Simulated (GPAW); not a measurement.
# Core-hole calculation of the Ti K edge in TiO2 (Rutile, P4_2/mnm), part 2 of 4

Aim: the dependence of the Ti K near-edge features of TiO2 (Rutile, P4_2/mnm) on volume.

GPAW 26.7.0; X-ray absorption from dipole matrix elements to empty bands, plane-wave PAW LDA.

So far. Step 2 (The field without a hole): The mesh shows a gap of 1.80 eV, so the hole is first treated in a charged cell, without the excited electron.

### Step 4. Spectrum with FCH, Ti atom 1

The holes are 5.5 Å apart. In GPAW the data set carries the hole's charge, so charge=0 means a charged cell and charge=-1 a neutral one. The excited electron is left out and a uniform background balances the charge. After the field has converged, empty bands are computed with the density fixed and the dipole matrix elements are summed.

The absorber has 4 O at 1.95 Å and 2 O at 1.98 Å (octahedral, site symmetry mmm).

Contents of xas.py:

```python
import numpy as np
from ase import Atoms
from ase.parallel import parprint, paropen
from gpaw import GPAW, PW, FermiDirac, Mixer, MixerDif, setup_paths
from gpaw.test import gen
setup_paths.insert(0, '.')
gen('Ti', name='fch1s', xcname='LDA', corehole=(1, 0, 1), write_xml=True)
from gpaw.mpi import world
world.barrier()

atoms = Atoms('Ti4O8',
    cell=[[4.5922, 0, 2.9574],
     [0, 4.5922, 2.9574],
     [-4.5922, 0, 2.9574]],
    scaled_positions=[[0.25, 0.5, 0.75],
     [0.75, 0.5, 0.25],
     [0, 0, 0],
     [0.5, 0, 0.5],
     [0.55496, 0.19504, 0.75],
     [0.05496, 0.19504, 0.25],
     [0, 0.69504, 0.30496],
     [0.5, 0.69504, 0.80496],
     [0.94504, 0.80496, 0.75],
     [0.44504, 0.80496, 0.25],
     [0, 0.30496, 0.69504],
     [0.5, 0.30496, 0.19504]],
    pbc=True)
atoms.calc = calc = GPAW(legacy_gpaw=True, mode=PW(500, force_complex_dtype=True), xc='LDA', setups={0: 'fch1s'},
    kpts={'size': (4, 4, 4), 'gamma': True}, occupations=FermiDirac(0.02),
    charge=0, mixer=Mixer(0.1, 5, 50), maxiter=150,
    convergence={'density': 0.0001, 'eigenstates': 1e-6}, txt='scf.txt')
energy = atoms.get_potential_energy() + calc.get_reference_energy()
ef = calc.get_fermi_level()
out = dict(energy=energy, fermi=ef, forces=atoms.get_forces().tolist())
parprint(f'all-electron energy {energy:.4f} eV, Fermi level {ef:.4f} eV')
ev = np.array([[calc.get_eigenvalues(k, s) for k in range(len(calc.get_ibz_k_points()))] for s in range(calc.get_number_of_spins())])
out['homo'], out['lumo'], out['counts'] = ev[ev < ef].max(), ev[ev > ef].min(), sorted(set((ev < ef).sum((0, 2)).tolist()))
out['filled'] = (ev[:, 0] < ef).sum(1).tolist()

from ase.units import Ha
from gpaw.xas import dipole_matrix_elements
nb = int(calc.get_number_of_electrons() / 2) + 97
top, nb = nb, nb + 8 + nb // 12
nscf = calc.fixed_density(kpts={'size': (6, 6, 6), 'gamma': True}, nbands=nb,
    convergence={'bands': top, 'eigenstates': 5e-3}, maxiter=60, txt='nscf.txt')
cell = atoms.cell.array
ops = [cell.T @ U.T @ np.linalg.inv(cell.T) for U in nscf.wfs.kd.symmetry.op_scc]
filled = [48]  # bands filled in the ground state, by spin
E = np.arange(-6, 34, 0.1)
fwhm = np.interp(E, [4, 25], [0.94, 3.5])
Y, X, zero, highest = 0, 0, 1e9, 1e9
for spin in range(nscf.get_number_of_spins()):
    wfs = nscf.wfs
    mine = wfs.bd.get_slice()  # this rank's bands
    A = dipole_matrix_elements(wfs.setups[0])
    eps = np.zeros((wfs.kd.nibzkpts, nb))
    d = np.zeros((3, A.shape[1], wfs.kd.nibzkpts, nb), complex)
    for kpt in wfs.kpt_u:
        if kpt.s == spin and 0 in kpt.P_ani:
            eps[kpt.k, mine] = kpt.eps_n * Ha
            d[:, :, kpt.k, mine] = (kpt.weight * wfs.nspins / 2) ** 0.5 * np.inner(A, kpt.P_ani[0])
    world.sum(eps)
    world.sum(d)
    T = np.einsum('amkn,bmkn->abkn', d, d.conj()).real
    T = sum(np.einsum('ai,ijkn,bj->abkn', R, T, R) for R in ops) / len(ops)
    empty = np.ones_like(eps, bool) & (np.arange(nb) >= filled[spin])
    zero, highest = min(zero, eps[empty].min()), min(highest, eps[:, top - 1].min())
    lines = [(eps, T, empty)] if spin == 0 else lines + [(eps, T, empty)]
for eps, T, empty in lines:
    f = np.einsum('aakn->akn', T).reshape(3, -1)
    x = eps.ravel() - zero
    w = np.interp(x, E, fwhm) / 2.35482
    g = np.exp(-0.5 * ((E[:, None] - x) / w) ** 2) / (w * (2 * np.pi) ** 0.5)
    Y = Y + (f * empty.ravel()) @ g.T
    X = X + (f * ~empty.ravel()) @ g.T
out.update(E=E.round(2).tolist(), xas=Y.tolist(), xes=X.tolist(), zero=zero, valid=highest - zero, nk=len(eps), nb=nb)
for i in range(0, len(E), 10):
    parprint(f'{E[i]:7.2f}', *(f'{v:10.3e}' for v in Y[:, i]))
import json
with paropen('out.json', 'w') as f:
    json.dump(out, f)
```

Launch:

```
> OMP_NUM_THREADS=1 mpirun -n 4 gpaw python xas.py
```

Numbers of over 12 decimals in the logs are rounded to 6 here.

Output:

```text
Input parameters:
  convergence: {density: 0.0001,
                eigenstates: 1e-06}
  kpts: {gamma: True,
         size: (4, 4, 4)}
  maxiter: 150
  mixer: {backend: pulay,
          beta: 0.1,
          method: separate,
          nmaxold: 5,
          weight: 50}
  mode: {ecut: 500.0,
         force_complex_dtype: True,
         name: pw}
  occupations: {fixmagmom: False,
                name: fermi-dirac,
                width: 0.02}
  setups: {0: fch1s}

Initialize ...

[... PAW data sets ...]

Reference energy: -103936.721442  # eV

Spin-paired calculation

[... convergence settings ...]
Symmetries present (total): 4
  [... symmetry matrices ...]

64 k-points: 4 x 4 x 4 Monkhorst-Pack grid + [1/8,1/8,1/8]
18 k-points in the irreducible part of the Brillouin zone
       k-points in crystal coordinates                weights
   0:     0.00000000    0.00000000    0.00000000          1/64
   1:     0.25000000   -0.25000000   -0.25000000          2/64
   2:     0.25000000   -0.25000000    0.25000000          2/64
   3:     0.25000000    0.00000000   -0.25000000          4/64
   4:     0.25000000    0.00000000    0.00000000          4/64
   5:     0.25000000    0.25000000   -0.25000000          2/64
   6:     0.25000000    0.25000000    0.00000000          4/64
   7:     0.25000000    0.25000000    0.25000000          2/64
   8:     0.50000000    0.00000000    0.00000000          2/64
   9:     0.50000000    0.00000000    0.25000000          8/64
          ...
  17:     0.50000000    0.50000000    0.50000000          1/64

Wave functions: Plane wave expansion
  Cutoff energy: 500.000 eV
  Number of coefficients (min, max): 3135, 3206
  Pulay-stress correction: 0.000000 eV/Ang^3 (de/decut=0.000000)
  Using FFTW library
  Wavefunction extrapolation:
    Improved wavefunction reuse through dual PAW basis

Occupation numbers: Fermi-Dirac:
  width: 0.0200  # eV

Eigensolver
   Davidson(niter=2)

Densities:
  Coarse grid: 30*30*30 grid
  Fine grid: 60*60*60 grid
  Total Charge: 1.000000

Density mixing:
  Method: separate
  Backend: pulay
  Linear mixing parameter: 0.1
  old densities: 5
  Width of damping distribution: 1.1
  Damping of long wavelength oscillations: 50

[... Hamiltonian set-up ...]
Number of atoms: 12
Number of atomic orbitals: 84
Number of bands in calculation: 62
Number of valence electrons: 96
Bands to converge: occupied

... initialized

Initializing position-dependent things.

Density initialized from atomic densities
Creating initial wave functions:
  62 bands from LCAO basis set

                   O

              O
                   O
           Ti         Ti
             O
              O
        O          O
               Ti
             O

               Ti

Atomic positions and initial magnetic moments

Positions:
   0 Ti    -2.296100    2.296100    4.436100    ( 0.0000,  0.0000,  0.0000)
   1 Ti     2.296100    2.296100    4.436100    ( 0.0000,  0.0000,  0.0000)
   2 Ti     0.000000    0.000000    0.000000    ( 0.0000,  0.0000,  0.0000)
   3 Ti     0.000000    0.000000    2.957400    ( 0.0000,  0.0000,  0.0000)
   4 O     -0.895663    0.895663    4.436100    ( 0.0000,  0.0000,  0.0000)
   5 O     -0.895663    0.895663    1.478700    ( 0.0000,  0.0000,  0.0000)
   6 O     -1.400437    3.191763    2.957400    ( 0.0000,  0.0000,  0.0000)
   7 O     -1.400437    3.191763    5.914800    ( 0.0000,  0.0000,  0.0000)
   8 O      0.895663    3.696537    7.393500    ( 0.0000,  0.0000,  0.0000)
   9 O      0.895663    3.696537    4.436100    ( 0.0000,  0.0000,  0.0000)
  10 O     -3.191763    1.400437    2.957400    ( 0.0000,  0.0000,  0.0000)
  11 O      1.400437    1.400437    2.957400    ( 0.0000,  0.0000,  0.0000)

Unit cell:
           periodic     x           y           z      points  spacing
  1. axis:    yes    4.592200    0.000000    2.957400    30     0.1458
  2. axis:    yes    0.000000    4.592200    2.957400    30     0.1531
  3. axis:    yes   -4.592200    0.000000    2.957400    30     0.1458

  Lengths:   5.462098   5.462098   5.462098
  Angles:   72.952909 114.436520  72.952909

Effective grid spacing dv^(1/3) = 0.1665

iter:   1  -142.834266
iter:   2  -134.513584   -0.84  -1.00
iter:   3  -128.541750   +0.28  -1.08
iter:   4  -128.532587   -0.65  -1.46
iter:   5  -128.590906   -1.48  -1.48
iter:   6  -128.655435   -0.87  -1.51
iter:   7  -128.304445   -2.16  -1.90
iter:   8  -128.303653   -2.39  -2.32
iter:   9  -128.299106c  -3.56  -2.61
iter:  10  -128.298820c  -4.19  -2.76
iter:  11  -128.298017c  -4.06  -2.86
iter:  12  -128.297830c  -4.87  -3.38
iter:  13  -128.297824c  -4.91  -3.59
iter:  14  -128.297806c  -5.83  -3.73
iter:  15  -128.297796c  -5.85  -3.95
iter:  16  -128.297795c  -6.77c -4.19c

Converged after 16 iterations.

Dipole moment: (0.128204, 0.000000, 0.033618) |e|*Ang

Energy contributions relative to reference atoms: (reference = -103936.721442)

Kinetic:        +47.364313
Potential:      -87.495632
External:        +0.000000
XC:             -88.680581
Entropy (-ST):   -0.000000
Local:           +0.514105
SIC:             +0.000000
--------------------------
Free energy:   -128.297795
Extrapolated:  -128.297795

Showing only first 2 kpts
 Kpt  Band  Eigenvalues  Occupancy
  0    46      4.64885    2.00000
  0    47      5.03514    1.99999
  0    48      5.57153    0.00000
  0    49      5.89202    0.00000

  1    46      4.01603    2.00000
  1    47      4.63495    2.00000
  1    48      5.56882    0.00000
[...]
Fermi level: 5.27993

Gap: 0.497 eV
Transition (v -> c):
  (s=0, k=0, n=47, [0.00, 0.00, 0.00]) -> (s=0, k=17, n=48, [0.50, 0.50, 0.50])
Direct/indirect transitions are different
Direct gap: 0.536 eV
Transition at: (s=0, k=0, n=47, [0.00, 0.00, 0.00])

Forces in eV/Ang:
  0 Ti    0.00000    0.00000   -0.00000
  1 Ti    0.00000    0.00000   -0.00000
  2 Ti    0.00000    0.00000    0.71915
  3 Ti    0.00000    0.00000   -0.71915
  4 O    -0.77596    0.77596    0.00000
  5 O    -0.02853    0.02853    0.00000
  6 O    -0.62858   -0.62858    1.26016
  7 O    -0.62858   -0.62858   -1.26016
  8 O     0.77596   -0.77596    0.00000
  9 O     0.02853   -0.02853    0.00000
 10 O     0.62858    0.62858    1.26016
 11 O     0.62858    0.62858   -1.26016
Scalar-relativistic atomic LDA calculation for Ti (Titanium, Z=22)
Core hole in 1s state (1s occupation: 1.0)
600 radial gridpoints.
|------------------------------------------------|
|------------------------------------------------|
[... the atom generator's iteration count ...]

Energy contributions:
-------------------------
Kinetic:     +672.671614
XC:           -34.028348
Potential:  -1307.172598
-------------------------
Total:       -668.529332

state      eigenvalue         ekin         rmax
-----------------------------------------------
1s^1.0 :  -187.828620   240.500426        0.045
2s^2.0 :   -22.002726    43.832967        0.262
2p^6.0 :   -18.989232    43.629197        0.209
3s^2.0 :    -2.983269     9.467322        0.829
3p^6.0 :    -2.108060     8.391345        0.840
3d^2.0 :    -0.666650     5.344221        0.850
4s^2.0 :    -0.460559     1.379460        2.509
4p^0.0 :    -0.300118     0.992184        2.957
-----------------------------------------------
(units: Bohr and Hartree)

Generating PAW setup
Kinetic energy of the core from tauc = 593.006445
Cutoffs:
rc(s)=2.400
rc(p)=2.000
rc(d)=2.000
rc(vbar)=1.800
rc(comp)=2.300
rc(nct)=2.400

Kinetic energy of the core states: 589.941539
Charge: 1.0
Core electrons: 9.0
Valence electrons: 12.0
Pseudo-core charge: 0.000000
Shape function alpha=1.890
Pseudo-electron charge 5.350237
state    eigenvalue         norm
--------------------------------
3s(2) :    -2.983269     0.223229
4s(2) :    -0.460559     1.020774
3p(6) :    -2.108060     0.336604
4p(0) :    -0.300118     0.967107
3d(2) :    -0.666650     0.421304
*d    :     0.333350
--------------------------------

Diagonalizing with gridspacing h=0.050

state   all-electron     PAW
-------------------------------
3s:      -2.983269    -2.983558
3p:      -2.108060    -2.108705
3d:      -0.666650    -0.667242
*f:                   -0.026873
-------------------------------
all-electron energy -104065.0192 eV, Fermi level 5.2799 eV
[...]
31.00  3.848e-07  3.848e-07  4.876e-07
  32.00  4.617e-07  4.617e-07  5.356e-07
  33.00  5.418e-07  5.418e-07  6.264e-07
```

Elapsed: 90 s, on 4 MPI ranks of Intel Xeon Platinum 8375C at 2.90GHz (Ice Lake), shared host; peak memory 0.5 GiB; 6 min of CPU time.

The Ti K spectrum, Ti atom 1, full core hole (charged cell) (energy from the lowest empty level; intensity scaled to a mean of 1 over the first 20 eV; polarised curves are means over the symmetry-equivalent atoms):

| E (eV) | isotropic | ε ⊥ c | ε ∥ c |
| --- | --- | --- | --- |
| -2.0 | 0.00 | 0.00 | 0.00 |
| -1.0 | 0.00 | 0.00 | 0.00 |
| 0.0 | 0.02 | 0.02 | 0.02 |
| 1.0 | 0.03 | 0.03 | 0.02 |
| 2.0 | 0.25 | 0.23 | 0.28 |
| 3.0 | 0.24 | 0.19 | 0.35 |
| 4.0 | 0.07 | 0.06 | 0.07 |
| 5.0 | 0.24 | 0.20 | 0.32 |
| 6.0 | 0.27 | 0.22 | 0.38 |
| 7.0 | 0.04 | 0.03 | 0.05 |
| 8.0 | 0.03 | 0.04 | 0.02 |
| 9.0 | 0.13 | 0.17 | 0.07 |
| 10.0 | 0.45 | 0.58 | 0.20 |
| 11.0 | 0.96 | 1.24 | 0.40 |
| 12.0 | 1.10 | 1.37 | 0.57 |
| 13.0 | 1.12 | 1.27 | 0.83 |
| 14.0 | 1.29 | 1.41 | 1.05 |
| 15.0 | 1.59 | 1.72 | 1.35 |
| 16.0 | 2.21 | 2.36 | 1.91 |
| 17.0 | 2.91 | 3.15 | 2.43 |
| 18.0 | 3.02 | 3.19 | 2.67 |
| 19.0 | 2.74 | 2.67 | 2.89 |
| 20.0 | 2.65 | 2.35 | 3.25 |
| 21.0 | 2.82 | 2.47 | 3.50 |
| 22.0 | 2.93 | 2.70 | 3.37 |
| 23.0 | 2.77 | 2.71 | 2.89 |
| 24.0 | 2.48 | 2.55 | 2.35 |
| 25.0 | 2.14 | 2.26 | 1.91 |
| 26.0 | 1.75 | 1.82 | 1.60 |
| 27.0 | 1.38 | 1.38 | 1.40 |
| 28.0 | 1.18 | 1.10 | 1.34 |
| 29.0 | 1.15 | 1.02 | 1.40 |
| 30.0 | 1.22 | 1.08 | 1.49 |
| 31.0 | 1.37 | 1.26 | 1.59 |
| 32.0 | 1.59 | 1.51 | 1.75 |

Main maxima below 30 eV (height): 2.5 eV (0.33), 5.6 eV (0.34), 17.6 eV (3.05) and 21.9 eV (2.93). A K edge sees empty p states. The first eV above the zero hold little dipole weight, as the lowest empty bands are of d character; the main edge, of 4p character, rises through 0.6 near 10 eV above the zero.

The hole costs E(hole) − E(ground) = 4965.42 eV, and the lowest empty level of the hole cell on the spectrum's mesh lies at 5.53 eV, which puts the zero at 4970.95 eV. One term is added: -22.68 eV, since the hole is spin-paired here and a spin-polarised one costs that much less in the free atom (computed apart). The photon energy is then 4948.27 eV. The tabulated edge of the element is 4966 eV. The functional and the charged cell's background leave an error in such absolute values: in the free atom LDA prices this hole 13.2 eV below PBE (computed apart), and PBE is itself good to a few eV.

### Step 5. Reference energy of the supercell

The cell changes for the next run, so it gets a reference energy of its own.

The cell differs from the one that the last finished run ended in (a 5.462 → 5.351 Å, b 5.462 → 5.351 Å, c 5.462 → 5.351 Å).

Contents of scf.py:

```python
import numpy as np
from ase import Atoms
from ase.parallel import parprint, paropen
from gpaw import GPAW, PW, FermiDirac, Mixer, MixerDif, setup_paths
from gpaw.test import gen
setup_paths.insert(0, '.')
gen('Ti', name='nch1s', xcname='LDA', corehole=(1, 0, 0), write_xml=True)
from gpaw.mpi import world
world.barrier()

atoms = Atoms('Ti4O8',
    cell=[[4.49845533, 0, 2.89702796],
     [0, 4.49845533, 2.89702796],
     [-4.49845533, 0, 2.89702796]],
    scaled_positions=[[0.25, 0.5, 0.75],
     [0.75, 0.5, 0.25],
     [0, 0, 0],
     [0.5, 0, 0.5],
     [0.55496, 0.19504, 0.75],
     [0.05496, 0.19504, 0.25],
     [0, 0.69504, 0.30496],
     [0.5, 0.69504, 0.80496],
     [0.94504, 0.80496, 0.75],
     [0.44504, 0.80496, 0.25],
     [0, 0.30496, 0.69504],
     [0.5, 0.30496, 0.19504]],
    pbc=True)
atoms.calc = calc = GPAW(legacy_gpaw=True, mode=PW(500, force_complex_dtype=True), xc='LDA', setups={0: 'nch1s'},
    kpts={'size': (4, 4, 4), 'gamma': True}, occupations=FermiDirac(0.02),
    charge=0, mixer=Mixer(0.1, 5, 50), maxiter=150,
    convergence={'density': 0.0001, 'eigenstates': 1e-6}, txt='scf.txt')
energy = atoms.get_potential_energy() + calc.get_reference_energy()
ef = calc.get_fermi_level()
out = dict(energy=energy, fermi=ef, forces=atoms.get_forces().tolist())
parprint(f'all-electron energy {energy:.4f} eV, Fermi level {ef:.4f} eV')
ev = np.array([[calc.get_eigenvalues(k, s) for k in range(len(calc.get_ibz_k_points()))] for s in range(calc.get_number_of_spins())])
out['homo'], out['lumo'], out['counts'] = ev[ev < ef].max(), ev[ev > ef].min(), sorted(set((ev < ef).sum((0, 2)).tolist()))
out['filled'] = (ev[:, 0] < ef).sum(1).tolist()
import json
with paropen('out.json', 'w') as f:
    json.dump(out, f)
```

Launch:

```
> OMP_NUM_THREADS=1 mpirun -n 4 gpaw python scf.py
```

Output:

```text
Input parameters:
  convergence: {density: 0.0001,
                eigenstates: 1e-06}
  kpts: {gamma: True,
         size: (4, 4, 4)}
  maxiter: 150
  mixer: {backend: pulay,
          beta: 0.1,
          method: separate,
          nmaxold: 5,
          weight: 50}
  mode: {ecut: 500.0,
         force_complex_dtype: True,
         name: pw}
  occupations: {fixmagmom: False,
                name: fermi-dirac,
[...]
4s(2) :    -0.168799     0.990650
3p(6) :    -1.425558     0.436626
4p(0) :    -0.056429     0.981035
3d(2) :    -0.164024     0.588737
*d    :     0.835976
--------------------------------

Diagonalizing with gridspacing h=0.050

state   all-electron     PAW
-------------------------------
3s:      -2.287902    -2.288205
3p:      -1.425558    -1.426242
3d:      -0.164024    -0.164519
*f:                    0.065395
-------------------------------
all-electron energy -109030.3519 eV, Fermi level 6.7241 eV
[key lines of the parts left out:]
Converged after 20 iterations.
Dipole moment: (-0.000000, -0.000000, -0.000000) |e|*Ang
Free energy:   -111.291112
Fermi level: 6.72407
```

The job ended after 29 s (4 MPI ranks; peak memory 0.28 GiB; 1.9 min of CPU time).

Reference energy: -109030.352 eV with the cores included.

### Step 6. Spectrum with FCH, Ti atom 1

Shorter bonds are expected to push antibonding states and scattering resonances up, and longer ones down; the cell is scaled to test that.

Changed against the first core-hole run: volume scale from 1 to 0.94.

xas.py, as its differences from that of step 4:

```diff
@@ -11,5 +11,5 @@
 atoms = Atoms('Ti4O8',
-    cell=[[4.5922, 0, 2.9574],
-     [0, 4.5922, 2.9574],
-     [-4.5922, 0, 2.9574]],
+    cell=[[4.49845533, 0, 2.89702796],
+     [0, 4.49845533, 2.89702796],
+     [-4.49845533, 0, 2.89702796]],
     scaled_positions=[[0.25, 0.5, 0.75],
@@ -41,3 +41,3 @@
 from gpaw.xas import dipole_matrix_elements
-nb = int(calc.get_number_of_electrons() / 2) + 97
+nb = int(calc.get_number_of_electrons() / 2) + 93
 top, nb = nb, nb + 8 + nb // 12
```

Launch:

```
> OMP_NUM_THREADS=1 mpirun -n 4 gpaw python xas.py
```

Output:

```text
Input parameters:
  convergence: {density: 0.0001,
                eigenstates: 1e-06}
  kpts: {gamma: True,
         size: (4, 4, 4)}
  maxiter: 150
  mixer: {backend: pulay,
          beta: 0.1,
          method: separate,
          nmaxold: 5,
          weight: 50}
  mode: {ecut: 500.0,
         force_complex_dtype: True,
         name: pw}
  occupations: {fixmagmom: False,
                name: fermi-dirac,
[...]
*d    :     0.333350
--------------------------------

Diagonalizing with gridspacing h=0.050

state   all-electron     PAW
-------------------------------
3s:      -2.983269    -2.983558
3p:      -2.108060    -2.108705
3d:      -0.666650    -0.667242
*f:                   -0.026873
-------------------------------
all-electron energy -104065.9416 eV, Fermi level 6.0551 eV
[...]
32.00  3.578e-07  3.578e-07  4.682e-07
  33.00  4.271e-07  4.271e-07  5.068e-07
[key lines of the parts left out:]
Converged after 16 iterations.
Dipole moment: (0.102251, -0.000000, 0.034106) |e|*Ang
Free energy:   -129.220111
Fermi level: 6.05511
```

Wall time 86 s (4 MPI ranks); peak memory 0.46 GiB.

| E (eV) | first run | this run |
| --- | --- | --- |
| -2.0 | 0.00 | 0.00 |
| -1.0 | 0.00 | 0.00 |
| 0.0 | 0.02 | 0.02 |
| 1.0 | 0.03 | 0.03 |
| 2.0 | 0.25 | 0.25 |
| 3.0 | 0.24 | 0.34 |
| 4.0 | 0.07 | 0.12 |
| 5.0 | 0.24 | 0.13 |
| 6.0 | 0.27 | 0.39 |
| 7.0 | 0.04 | 0.14 |
| 8.0 | 0.03 | 0.03 |
| 9.0 | 0.13 | 0.09 |
| 10.0 | 0.45 | 0.33 |
| 11.0 | 0.96 | 0.85 |
| 12.0 | 1.10 | 1.12 |
| 13.0 | 1.12 | 1.13 |
| 14.0 | 1.29 | 1.31 |
| 15.0 | 1.59 | 1.53 |
| 16.0 | 2.21 | 1.89 |
| 17.0 | 2.91 | 2.64 |
| 18.0 | 3.02 | 3.19 |
| 19.0 | 2.74 | 3.10 |
| 20.0 | 2.65 | 2.85 |
| 21.0 | 2.82 | 2.88 |
| 22.0 | 2.93 | 3.14 |
| 23.0 | 2.77 | 3.22 |
| 24.0 | 2.48 | 3.02 |
| 25.0 | 2.14 | 2.71 |
| 26.0 | 1.75 | 2.37 |
| 27.0 | 1.38 | 1.94 |
| 28.0 | 1.18 | 1.53 |
| 29.0 | 1.15 | 1.30 |
| 30.0 | 1.22 | 1.25 |
| 31.0 | 1.37 | 1.30 |
| 32.0 | 1.59 | 1.44 |

The scaled spectrum changes by 16 % r.m.s. Another feature, at 22.8 eV (3.23), becomes the highest below 24 eV; the one at 17.6 eV (3.05) is now at 18.3 eV (3.22).

The photon energy of the zero moves by -0.18 eV.

[end of part 2 of 4]

[Banner, clock and machine lines of the logs are left out without a mark of their own.]

[Logs are printed without paths, hosts, clocks, repeated set-up lines and the standing remarks that a program may print on its own settings, such as how far it seeks lower states.]

[Hosts, paths, dates, database ids (printed as entryN), source tags and the programs' standing remarks are cut or masked in the printed files.]

[Lists of maxima count a maximum above −3 eV only where it reaches 4 % of the highest in the window and stands out from its surroundings by 2 % of it (1.5 % where it reaches 55 %); shoulders and weaker maxima are passed over, and of the rest the first, up to two pre-edge ones and the few strongest are named.]
